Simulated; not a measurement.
## HfS2: gap against the number of layers

Free-standing films of 1T HfS2 with about 15 Å of vacuum are relaxed in their plane. How does the gap close with thickness?

Calculated with an electronic-structure code, PBE-D3(BJ), PAW files of the set soft_1, cutoff 600 eV, Fermi–Dirac smearing 0.02 eV, k-mesh 11×11×2, no spin polarisation, no spin-orbit coupling in one row; meshes follow the cell at fixed spacing.

```csv
layers N,atoms,space group,in-plane a (Å),gap (eV),lowest empty level,energy above the first row (meV a formula unit),1/N
1,3,P-3m1,3.6177,1.208,"off Γ, indirect",0.0,1.0000
2,6,P-3m1,3.6117,1.127,"off Γ, indirect",−132.2,0.5000
4,12,P-3m1,3.6088,1.067,"off Γ, indirect",−204.2,0.2500
5,15,P-3m1,3.6080,1.011,"off Γ, indirect",−218.9,0.2000
6,18,P-3m1,3.6077,0.972,"off Γ, indirect",−228.7,0.1667
```

**Question.** Estimate the gap at N = 3, a row left out above.

The gap is fitted as a line in 1/N, without the monolayer, which has no neighbour layer.

A straight line through the 4 rows: the means are 0.2792 for 1/N and 1.0442 for the gap, Σ(Δx)² = 0.06853 and ΣΔxΔy = 0.02837, so the slope is 0.02837/0.06853 = 0.4139 and the intercept 1.0442 − (0.4139)(0.2792) = 0.9287.

The line gives 1.067 eV. The run itself gives 1.092 eV, so the estimate misses by 0.025 eV; the fitted rows themselves lie up to 0.035 eV off the law.

The intercept, 0.93 eV, is the line's guess at the bulk gap; confinement often falls faster than 1/N, which would put the true value higher. The bulk run at this level gives 0.85 eV. Semilocal functionals give gaps that are too small, and the error differs from valley to valley, so the order of close valleys can be wrong too.

Measured cost of this study's runs, whether or not they are used above (PBE-D3(BJ), HfS2, cutoff 600 eV), on shared hosts:

| run | atoms | k-mesh | hardware | wall time |
| --- | --- | --- | --- | --- |
| cell relaxation and bands | 3 | 11×11×2 | 4 threads of Intel Xeon Platinum 8559C (Emerald Rapids) | 23 s |
| cell relaxation and bands | 6 | 11×11×2 | 4 threads of Intel Xeon at 2.80GHz (Skylake/Cascade Lake) | 2.2 min |
| cell relaxation and bands | 9 | 11×11×2 | 4 threads of AMD EPYC 9B14 (Zen 4) | 3.6 min |
| cell relaxation and bands | 12 | 11×11×1 | 8 threads of Arm Neoverse N1 | 4.7 min |
| cell relaxation and bands | 15 | 11×11×1 | 8 threads of Arm Neoverse N1 | 8.7 min |
| cell relaxation and bands | 18 | 11×11×1 | 8 threads of Arm Neoverse N1 | 13 min |
| cell relaxation | 3 | 9×9×5 | 4 threads of Arm Neoverse V1 | 9.8 s |
| cell relaxation and bands | 3 | 9×9×5 | 4 threads of Arm Neoverse V1 | 8 s |

[Logs are printed without paths, hosts, clocks, repeated set-up lines and the standing remarks that a program may print on its own settings, such as how far it seeks lower states.]
